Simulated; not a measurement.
## Band gap of GeH (hydrogen-terminated (111) film, 2 layers) from density functionals to GW

What gap does each level of theory give for GeH (hydrogen-terminated (111) film, 2 layers), and in what time?

Method: density functionals, hybrids and G0W0, plane waves, PAW.

## Step 1: The starting structure

The cell holds 4 atoms: 2 Ge and 2 H. Cell: a = 4.001 Å, b = 4.001 Å, c = 30.900 Å, α = 90.0°, β = 90.0°, γ = 60.0°. It derives from Ge. Vacuum lies along c.

Coordinates:

```cif
data_structure
_symmetry_space_group_name_H-M 'P 1'
_symmetry_Int_Tables_number 1
_cell_length_a 4.0008
_cell_length_b 4.0008
_cell_length_c 30.9000
_cell_angle_alpha 90.000
_cell_angle_beta 90.000
_cell_angle_gamma 60.000
_cell_volume 428.34
loop_
_atom_site_label
_atom_site_type_symbol
_atom_site_fract_x
_atom_site_fract_y
_atom_site_fract_z
_atom_site_occupancy
Ge1 Ge 0.66667 0.66667 0.48807 1
Ge2 Ge 0.00000 0.00000 0.51193 1
H3 H 0.66667 0.66667 0.43802 1
H4 H 0.00000 0.00000 0.56198 1
```

The structure was relaxed with PBEsol (ions only). The runs that relaxed it are not among those shown. The Coulomb interaction is cut off across the vacuum.

The logs state that the PAW files were generated under PBE.

## Step 2: PBEsol on the 6×6×1 mesh

Levels along a band path and on the mesh show where this functional puts the band edges.

This step: DFT, PBEsol, plane waves, PAW; PAW set soft_1.

input.yaml reads:

```yaml
crystal:
  lattice:
    - [4.000810168, 0.0, 0.0]
    - [2.000405084, 3.4648032412, 0.0]
    - [0.0, 0.0, 30.9]
  atoms:
    - { symbol: Ge, position: [0.6666666667, 0.6666666667, 0.4880669943] }
    - { symbol: Ge, position: [0.0, 1.0, 0.5119330057] }
    - { symbol: H, position: [0.6666666667, 0.6666666667, 0.4380182977] }
    - { symbol: H, position: [0.0, 1.0, 0.5619817023] }
  periodic: [true, true, false]
kpoints:
  mp_grid: { grid: [6, 6, 1] }
  band_path:
    path:
      - [0, 0, 0]
      - [0.5, 0, 0]
      - [0.6666666666667, 0.3333333333333, 0]
      - [0, 0, 0]
    npoints: 10
hamiltonian:
  xc: pbesol
  pseudopotentials: { kind: paw, paw: { folder: soft_1 }, xc_functional: pbe }
scf:
  occupations: { method: fermi_dirac, width: 0.02 }
  n_extra_bands: 5
output:
  eigenvalues: true
  forces: true
  stress: true
  write_density: true
  write_potential: true
  elf: true
  volumetric_format: npy
```

Run with:

```console
dft run input.yaml --threads 3 --pin off --max-ram 92160MiB --backend cuda --events-out ev --progress --plain --runs-dir out --devices 1 --max-vram 13GiB
```

Numbers of over 12 decimals in the logs are rounded to 6 here.

The program printed:

```text
scf.n_extra_bands = 5 over 15 filled bands (N_el = 30.0): the run solves 20 bands
GPUs: using 1 of 1 available (devices: 1).
Engine: dft, x86_64-unknown-linux-gnu
Pseudopotentials: kind: paw
Pseudopotential: Ge, paw, valence charge 14, recommended cutoff 420 eV (normal), soft_1/Ge.paw
Pseudopotential: H, paw, valence charge 1, recommended cutoff 420 eV (normal), soft_1/H.paw
Functional definition: PBEsol
  exchange = pbesol_x
  correlation = pbesol_c
device memory: the entry about to start is reckoned to put 3.9 GiB on a device that reports 39.7 GiB free (of which the cap on the GPU budget leaves the run 13.0 GiB)
GPU FFT provider: cuFFT
GPU libraries: cuBLAS 13.8.2, cuFFT 12.4.0, cuSOLVER 12.3.4
Crystal: 4 atoms, lattice volume = 428.336 Å³
Basis set: ecut = 420 eV, 8419 PW (Γ), exchange–correlation on 54×54×432 points (8 copies of the dense FFT grid, shifted against one another)
Bands: 20, of which v1, the nominal top of the filled ones, is band 15 counted from 1 (14 counted from 0)
Symmetry: 12 space group operations
Space group: P-3m1 (ITA 164), of the structure as read, at distance tolerance 7.5e-5 Å
k-points: 7 of 36
Non-local potential: Ge, projectors of the file, l = 0: 2, l = 1: 2, l = 2: 3, l = 3: 1
Non-local potential: H, projectors of the file, l = 0: 2, l = 1: 1
PAW form: soft (Blöchl's): semilocal exchange-correlation on the pseudo side does not see the compensation charge
PAW frozen core: Ge, regenerated for the run's functional, and the local potential with it (the file was generated under x = pbe(κ = 0.804, μ = 0.219515), c = pbe(β = 0.066725))
PAW one-centre angular grid: Ge, 590 points (default); XC on 64 Gauss nodes
PAW one-centre angular grid: H, 110 points (default); XC on 64 Gauss nodes
Initial density: superposition of atomic densities (neutral atoms: chi_scale 0, normalization atom)
Initial wavefunctions: pseudopotential atomic-orbital guess
GPU buffer pool allocated for 157464 grid points (all kernels)
GPU transforms: local potential and band sums: pruned to the plane-wave sphere, on 27×27×216
Functional: x = pbesol(κ = 0.804, μ = 0.123457), c = pbesol(β = 0.046)
SCF iter   1: F=—  HF=-8538.304956 eV  |F-HF|=—  |Δ(HF+E_count)|=         —  Δρ=2.13e-2  dr2=1.69e0  ethr=3.10e-3  ⟨swp⟩=10.4  Hψ=939  notcnv=0
preconditioner: auto → none  [insulator: Δε(μ)=1.337 eV  Ē_g=10.121 eV  σ=0.020 eV  W_gap=1.00  n_scr=16 (ndim 8)  ℏωp=5.7 eV  f_vac=0.792  D(μ)=0.00/eV (n_scr^D=0)  ε∞_Penn≈1.3]
SCF iter   2: F=—  HF=-8537.845766 eV  |F-HF|=—  |Δ(HF+E_count)|=   4.59e-1  Δρ=8.28e-3  dr2=2.34e-1  ethr=3.10e-3  ⟨swp⟩=3.0  Hψ=264  notcnv=0  defer=7
SCF iter   3: F=—  HF=-8537.787870 eV  |F-HF|=—  |Δ(HF+E_count)|=   5.79e-2  Δρ=1.14e-3  dr2=1.73e-3  ethr=7.80e-4  ⟨swp⟩=3.4  Hψ=259  notcnv=0  defer=6
SCF iter   4: F=—  HF=-8537.787127 eV  |F-HF|=—  |Δ(HF+E_count)|=   7.43e-4  Δρ=2.25e-4  dr2=1.22e-4  ethr=5.75e-6  ⟨swp⟩=3.0  Hψ=301  notcnv=0  defer=7
SCF iter   5: F=—  HF=-8537.787116 eV  |F-HF|=—  |Δ(HF+E_count)|=   1.05e-5  Δρ=6.06e-5  dr2=1.34e-5  ethr=4.07e-7  ⟨swp⟩=2.4  Hψ=252  notcnv=0  defer=7
SCF iter   6: F=—  HF=-8537.787191 eV  |F-HF|=—  |Δ(HF+E_count)|=   7.45e-5  Δρ=1.58e-5  dr2=1.74e-6  ethr=4.47e-8  ⟨swp⟩=2.9  Hψ=260  notcnv=0  defer=7
SCF iter   7: F=—  HF=-8537.787190 eV  |F-HF|=—  |Δ(HF+E_count)|=   7.55e-7  Δρ=5.17e-6  dr2=1.28e-7  ethr=5.79e-9  ⟨swp⟩=2.4  Hψ=246  notcnv=0  defer=7
SCF iter   8: F=-8537.787190 eV  HF=-8537.787190 eV  |F-HF|=8.40e-10  |Δ(HF+E_count)|=   2.04e-8  Δρ=1.13e-6  dr2=5.44e-9  ethr=3.33e-10  ⟨swp⟩=22.6  Hψ=1356  notcnv=0
SCF 1 converged in 8 iterations: F = -8537.787190 eV  dr2 = 5.44e-9
[...]
device memory: the entry about to start is reckoned to put 2.5 GiB on a device that reports 46.9 GiB free (of which the cap on the GPU budget leaves the run 13.0 GiB)
NSCF: frozen V_eff on 31 k-points, pencils in batches of 32, up to order 88
WARN: The output density's exchange-correlation potential varies sharply where the density is thin. Do not read a vacuum level from v_tot or v_xc, or from such a field of the output density. On a cell that repeats whose density bears no net charge and no dipole along the vacuum's axis use v_es (v_loc + v_h of the components); under efield.dipole_correction with no amplitude use v_es + v_field, which holds any externa [...]
SCF converged after 8 iterations
Free energy (F): -8537.787190 eV
Harris-Foulkes:  -8537.787190 eV  (|F-HF|=8.40e-10)
Internal energy: -8537.787190 eV  (E = F + TS)
E sigma→0 (E₀):  -8537.787190 eV
Fermi energy:    -4.223704 eV
--- Per-component energies (eV) ---
  E_band       = -672.762335
  E_kinetic    = 211.133191
  E_local      = -44909.388373  (includes V_loc(G=0)·N_el)
  E_nonlocal   = 442.090946
  E_hartree    = 22161.858331
  E_xc         = -158.337265
  E_vxc        = -151.334900  (∫ρ·V_xc dr)
  E_paw        = -3948.245042  (= ΣΔE_a)
  E_vpaw       = -588.985683  (= ΣTr[D̂ρ^β])
  E_aug_tail   = -0.001780  (compensation charges beyond the density's cutoff)
  E_ewald      = 17661.266928
  E_core_change = 1.835876  (= ΣΔE_core)
  E_smearing   = -0.000000  (= −TS)
  E_closure    = 0.000000  (closes the sum)
  Σ components = -8537.787190   (vs F -8537.787190, Δ=0.00e0)
--- Forces (eV/Å), atoms counted from 1 ---
  atom   1  Ge    -0.00000000     0.00000000    -0.01540503
  atom   2  Ge    -0.00000000    -0.00000000     0.01540503
  atom   3  H      0.00000000    -0.00000000     0.00607236
  atom   4  H     -0.00000000     0.00000000    -0.00607236
  max |Σ_I F_I| component: 9.04e-18 eV/Å
--- 2D stress c σ (N/m, compression-positive) ---
        0.160854       0.000000       0.000000
       -0.000000       0.160854       0.000000
        0.000000       0.000000       0.000000
  P = ½ c Tr σ = 0.1609 N/m
--- Band table (eV; the first three rows and the last of 7) ---
  k-point 0: bands = [... 11 lower, -11.1229, -7.3154, -4.8437, -4.8437, -3.6175, -1.0620 (-1.0620°), -0.6768, -0.6768, ... 1 higher]
  k-point 1: bands = [... 11 lower, -11.1517, -7.3462, -6.9017, -5.3885, -2.3453, -0.8017 (-0.8017°), -0.6460 (-0.6460°), 0.1668, ... 1 higher]
  k-point 2: bands = [... 11 lower, -11.7164, -8.3877, -7.4687, -6.1363, -2.7713, -0.6517, -0.2290 (-0.2290°), 0.8173, ... 1 higher]
  k-point 6: bands = [... 11 lower, -13.3432, -8.2613, -7.9295, -7.9295, -0.6259, -0.2737, -0.2737, 2.1413, ... 1 higher]
  ° read free of the cell's end (the report's vacuum.weakly_bound_levels)
```

It took 12 s on 1 × NVIDIA H100 80GB HBM3 (shared by 6 runs) with 3 threads of AMD EPYC 7R13 (Zen 3), shared host; peak memory 1 GiB.

In the SCF lines HF is the Harris–Foulkes energy and dr2 the Hartree energy of the density residual, in eV; the loop may stop once dr2 is under the threshold and the program's other checks hold. Hψ counts applications of the Hamiltonian.

Numbers from this step:

| Quantity | Value |
| --- | --- |
| filled bands | 15 |
| gap | 1.226 eV |
| valence top at | Γ |
| conduction bottom at | Γ |
| least direct gap | 1.226 eV |
| cell height | 30.9 Å |
| thickness between outer atoms | 3.830 Å |
| ionisation potential (top face) | 4.844 eV |
| electron affinity (top face) | 3.617 eV |

Over mesh and path the gap is 1.226 eV, direct, at k = Γ. The program's warnings for this run: xc potential rough in thin density.

## Step 3: PBEsol+SOC on the 6×6×1 mesh

This run has two-component orbitals with spin-orbit coupling.

This step: DFT, PBEsol with spin-orbit coupling, plane waves, PAW; PAW set soft_1.

input.yaml reads:

```yaml
crystal:
  lattice:
    - [4.000810168, 0.0, 0.0]
    - [2.000405084, 3.4648032412, 0.0]
    - [0.0, 0.0, 30.9]
  atoms:
    - { symbol: Ge, position: [0.6666666667, 0.6666666667, 0.4880669943] }
    - { symbol: Ge, position: [0.0, 1.0, 0.5119330057] }
    - { symbol: H, position: [0.6666666667, 0.6666666667, 0.4380182977] }
    - { symbol: H, position: [0.0, 1.0, 0.5619817023] }
  periodic: [true, true, false]
kpoints:
  mp_grid: { grid: [6, 6, 1] }
  band_path:
    path: [[0.0, 0.0, 0.0], [0.5, 0.0, 0.0], [0.6666666667, 0.3333333333, 0.0]]
    npoints: 1
hamiltonian:
  xc: pbesol
  pseudopotentials: { kind: paw_fr, paw: { folder: soft_1 }, xc_functional: pbe }
scf:
  occupations: { method: fermi_dirac, width: 0.02 }
  n_extra_bands: 10
magnetization:
  noncollinear: true
  spin_orbit: true
output:
  eigenvalues: true
  forces: true
  stress: true
```

The program printed:

```text
[...]
GPUs: using 1 of 1 available (devices: 1).
[...]
non-collinear run that drives no moment, with spin-orbit: no starting moment large enough to seed its density (crystal.atoms[].spin), no starting occupations that ask for one, no magnetisation constraint and no magnetic field, so the semilocal B_xc is pinned to zero
[...]
GPU FFT provider: cuFFT
GPU libraries: cuBLAS 13.8.2, cuFFT 12.4.0, cuSOLVER 12.3.4
Crystal: 4 atoms, lattice volume = 428.336 Å³
Basis set: ecut = 420 eV, 8419 PW (Γ), exchange–correlation on 54×54×432 points (8 copies of the dense FFT grid, shifted against one another)
Bands: 40, of which v1, the nominal top of the filled ones, is band 30 counted from 1 (29 counted from 0)
Symmetry: 12 space group operations + 12 with time reversal
[...]
k-points: 7 of 36
[...]
atom   2  Ge     0.00000000    -0.00000000     0.01573725
  atom   3  H      0.00000000    -0.00000000     0.00790305
  atom   4  H     -0.00000000     0.00000000    -0.00790305
  max |Σ_I F_I| component: 9.25e-18 eV/Å
--- 2D stress c σ (N/m, compression-positive) ---
        0.153735      -0.000000       0.000000
        0.000000       0.153735       0.000000
        0.000000       0.000000       0.000000
  P = ½ c Tr σ = 0.1537 N/m
--- Band table (eV; the first three rows and the last of 7) ---
  k-point 0: bands = [... 26 lower, -4.9406, -4.9406, -4.7466, -4.7466, -3.6165, -3.6165, -1.0672 (-1.0673°), -1.0672 (-1.0673°), ... 6 higher]
  k-point 1: bands = [... 26 lower, -6.9011, -6.9011, -5.3870, -5.3870, -2.3457, -2.3457, -0.8026 (-0.8026°), -0.8026 (-0.8026°), ... 6 higher]
  k-point 2: bands = [... 26 lower, -7.4713, -7.4713, -6.1349, -6.1349, -2.7704, -2.7704, -0.6510, -0.6510, ... 6 higher]
  k-point 6: bands = [... 26 lower, -7.9416, -7.9416, -7.9113, -7.9113, -0.6254, -0.6254, -0.2840, -0.2840, ... 6 higher]
  ° read free of the cell's end (the report's vacuum.weakly_bound_levels)
[key lines of the parts left out:]
SCF converged after 8 iterations
Magnetization: |M| = 0.0000 μB,  M = (+0.0000, +0.0000, +0.0000) μB
Free energy (F): -8537.975478 eV
Fermi energy:    -4.181514 eV
```

Run time: 12 s. Hardware: 1 × NVIDIA H100 80GB HBM3 (shared by 6 runs) with 3 threads; peak memory 1 GiB.

Numbers from this step:

```
gap                             : 1.130 eV
valence top at                  : Γ
conduction bottom at            : Γ
least direct gap                : 1.130 eV
cell height                     : 30.9 Å
thickness between outer atoms   : 3.830 Å
ionisation potential (top face) : 4.746 eV
electron affinity (top face)    : 3.616 eV
```

Over mesh and listed points the gap is 1.130 eV, direct, at k = Γ. PBEsol+SOC against PBEsol: 1.130 − 1.226 = −0.096 eV, with the same mesh, set of files (read in its fully relativistic form for the spin-orbit run) and cutoff, and both edges at the same k points. The spin-orbit run sees mesh and listed points alone, so its gap is an upper bound: the coupling can move an edge off these points, and the change over the zone, its sign included where it is small, is not known.

## Step 4: HSE06 on the 6×6×1 mesh

HSE06 mixes in a quarter of exact exchange at short range.

This step: DFT, HSE06, plane waves, PAW; PAW set soft_1.

input.yaml, the sections that differ from step 3:

```yaml
hamiltonian:
  xc: hse06
  pseudopotentials: { kind: paw, paw: { folder: soft_1 } }
scf:
  occupations: { method: fixed }
  n_extra_bands: 5
output:
  eigenvalues: true
# crystal, kpoints: as in step 3
# magnetization: removed
```

The program printed:

```text
[...]
GPUs: using 1 of 1 available (devices: 1).
[...]
davidson cushion auto → on  (no smearing: the cushion is to keep the highest requested band from converging to the state above it; pin scf.eigensolver.cushion to override)
[...]
GPU FFT provider: cuFFT
GPU libraries: cuBLAS 13.8.2, cuFFT 12.4.0, cuSOLVER 12.3.4
Crystal: 4 atoms, lattice volume = 428.336 Å³
Basis set: ecut = 420 eV, 8419 PW (Γ)
[...]
k-point 0: bands = [... 11 lower, -12.1935, -8.1462, -5.2407, -5.2407, -3.2156, -0.8506, -0.3524, -0.2289, ... 1 higher]
  k-point 1: bands = [... 11 lower, -12.2136, -8.1795, -7.3934, -5.8205, -1.9607, -0.5459, -0.3666, 0.3753, ... 1 higher]
  k-point 2: bands = [... 11 lower, -12.7848, -9.1559, -8.2991, -6.6387, -2.4182, -0.2772, 0.1477, 0.9263, ... 1 higher]
  k-point 6: bands = [... 11 lower, -14.5553, -8.9238, -8.7616, -8.7616, -0.2365, 0.1900, 0.1900, 2.5914, ... 1 higher]
  the weakly bound empty levels are not read free of the cell's end (exact_exchange)
[key lines of the parts left out:]
Free energy (F): -8623.156472 eV
Fermi energy:    -5.240749 eV
```

The job ended after 34 s (1 × NVIDIA H100 80GB HBM3 (shared by 6 runs) with 3 threads; peak memory 1.4 GiB; 33 s of CPU time).

This step gave:

- gap: 2.025 eV
- valence top at: Γ
- conduction bottom at: Γ
- least direct gap: 2.025 eV
- ionisation potential (top face): 5.241 eV
- electron affinity (top face): 3.216 eV
- exact-exchange fraction: 0.25

Over mesh and listed points the gap is 2.025 eV, direct, at k = Γ. HSE06 against PBEsol: 2.025 − 1.226 = +0.799 eV, with the same mesh, files and cutoff, and both edges at the same k points.

(Continued in part 2 of 2.)

[Paths, hosts, dates, memory and timing lines, banners, echoed tables and standing remarks are left out of the program output.]

[Logs are printed without paths, hosts, clocks, repeated set-up lines and the standing remarks that a program may print on its own settings, such as how far it seeks lower states.]

[Runs of the session that timed out or met a known fault of the program may be left out.]

[Cells called generated may have been cut or substituted from an entry of the Crystallography Open Database or the Materials Project.]

[Hosts, paths, dates, database ids (printed as entryN), source tags and the programs' standing remarks are cut or masked in the printed files.]
